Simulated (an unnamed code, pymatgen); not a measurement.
# Zn₂SnS₄: calculated diffraction lines

Space group Cmmm (no. 65), a = 7.3269 Å, b = 10.3678 Å, c = 3.6550 Å.

| site | atom | x | y | z |
| --- | --- | --- | --- | --- |
| 2a | Sn | 0 | 0 | 0 |
| 4f | Zn | 1/4 | 1/4 | 1/2 |
| 4h | S | 0.7527 | 0 | 1/2 |
| 4i | S | 1/2 | 0.7455 | 0 |

A made-up structure: cell and coordinates come from a PBE relaxation of a made-up starting structure.

Give the powder pattern for Cu Kα (mean) X-rays, λ = 1.54184 Å, 2θ from 0° to 60° (lines of intensity 0.1 or more; isotropic B of 0.33 Å² (Sn), 0.4 Å² (Zn) and 0.43 Å² (S)).

```
2θ (°)   d (Å)      I  hkl
14.805  5.9835   78.9  110
17.105  5.1839    1.1  020
24.296  3.6634    0.5  200
24.353  3.6550    0.5  001
28.558  3.1257   14.2  130
28.619  3.1191   31.0  111
29.865  2.9918   15.6  220
29.912  2.9871   15.6  021
34.606  2.5920   50.2  040
34.669  2.5874  100.0  201
37.846  2.3772    7.0  310
37.874  2.3755   12.7  131
38.902  2.3151    0.5  221
42.734  2.1159    0.2  240
42.769  2.1143    0.2  041
45.460  1.9952    4.9  150
45.476  1.9945    3.6  330
45.518  1.9928    9.0  311
49.779  1.8317   16.4  400
49.795  1.8312   65.3  241
49.903  1.8275   16.2  002
52.234  1.7513    6.1  151
52.249  1.7508    5.2  331
52.346  1.7478    5.6  112
58.380  1.5807    2.1  350
58.505  1.5776    3.5  132
59.113  1.5628    2.4  260
59.140  1.5622    2.4  061
59.168  1.5615    4.8  421
59.250  1.5595    4.8  222
```

The strongest lines are 201 at 34.67°, 110 at 14.80° and 241 at 49.80°. Calculated with pymatgen: kinematic powder X-ray diffraction, neutral independent atoms without anomalous dispersion, Lorentz-polarisation factor of an unpolarised beam without monochromator. The library's third form-factor coefficient of Sn was corrected from 2.118 to 2.78.

Intensity goes as |F|² × multiplicity × Lorentz-polarisation factor, with F = Σ f exp(−B s²) × Σ exp 2πi(hx + ky + lz) over the elements, s = sin θ/λ (f in electrons):

| hkl | s (Å⁻¹) | Sn: f·T × phase sum | Zn: f·T × phase sum | S: f·T × phase sum | abs F | m | LP | I |
| --- | --- | --- | --- | --- | --- | --- | --- | --- |
| 201 | 0.193 | 40.23 × (2.00) | 24.18 × (4.00) | 11.12 × (8.00) | 266.1 | 4 | 19.8 | 100.0 |
| 310 | 0.210 | 39.14 × (2.00) | 23.50 × (0.00) | 10.64 × (-0.09) | 77.3 | 4 | 16.3 | 7.0 |
| 131 | 0.210 | 39.13 × (2.00) | 23.50 × (0.00) | 10.64 × (-0.40) | 74.0 | 8 | 16.3 | 12.7 |

For 201, |F| is 100 % of what all atoms in phase would give; for 131 it is 29 %.

Wall times of the underlying runs (Zn2SnS4), all on 4 threads of Arm Neoverse V2, shared host:

| program | run | level | atoms | k-mesh | cutoff | wall time |
| --- | --- | --- | --- | --- | --- | --- |
| pymatgen | X-ray powder pattern | – | – | – | – | 1.1 s |
| unnamed code | cell relaxation | PBE | 7 | 4×4×7 | 420 eV | 14 s |

[Logs are printed without paths, hosts, clocks, repeated set-up lines and the standing remarks that a program may print on its own settings, such as how far it seeks lower states.]

[A formula made up here can match a known compound.]
